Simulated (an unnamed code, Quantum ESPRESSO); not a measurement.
# In2S2, 1 layer: the dipole at a withheld member of a series

How the rows were computed: Quantum ESPRESSO 7.5, PBE, GBRV ultrasoft. Cell and atoms are relaxed without a field with a D3(BJ) correction and then held. Sawtooth field with dipole correction, 17 Å of vacuum in the starting cell, Fermi-Dirac smearing of 0.002 Ry; bands along a path at each field. The series steps the field along the normal.

```
field along the normal  dipole (e Å)
                 0 V/Å        0.0000
              0.05 V/Å        0.0244
               0.1 V/Å        0.0487
               0.2 V/Å        0.0976
               0.3 V/Å        0.1464
```

One more run was made and is withheld. What is the dipole at 0.4 V/Å?

By hand: The rows at 0.2 V/Å and 0.3 V/Å give a slope of (0.1464 − (0.0976))/(0.3 − (0.2)) = 0.488, so a straight line gives 0.1952 e Å. A parabola through these and the row at 0.1 V/Å gives 0.1951 e Å.

**Check.** 0.1952 e Å. The line misses by 0.0000 and the parabola by −0.0001 e Å. Both misses are under 5 % of the step from the nearer row.

Caveats: Ions are held; semilocal gaps are too small; in strong fields empty levels can belong to the vacuum; one stacking. Members without a usable value, or on the other side of zero field or charge, are not listed.

Wall times in the study that this comes from, which may hold more runs than are used here (PBE, InS, 4 atoms), all on 4 MPI ranks of Arm Neoverse V2, shared host:

| program | run | k-mesh | cutoff | runs | wall time |
| --- | --- | --- | --- | --- | --- |
| Quantum ESPRESSO's pw.x | SCF | 6×6×1 | 40 Ry | 11 | 24 to 30 s each |
| Quantum ESPRESSO's pp.x | post-processing | – | – | 11 | 1.1 s each |
| Quantum ESPRESSO's pw.x | bands at fixed density | – | 40 Ry | 11 | 22 to 26 s each |

Each time is that of one step. Some steps read the files of earlier runs, which need not all be listed here.

[Logs are printed without paths, hosts, clocks, repeated set-up lines and the standing remarks that a program may print on its own settings, such as how far it seeks lower states.]
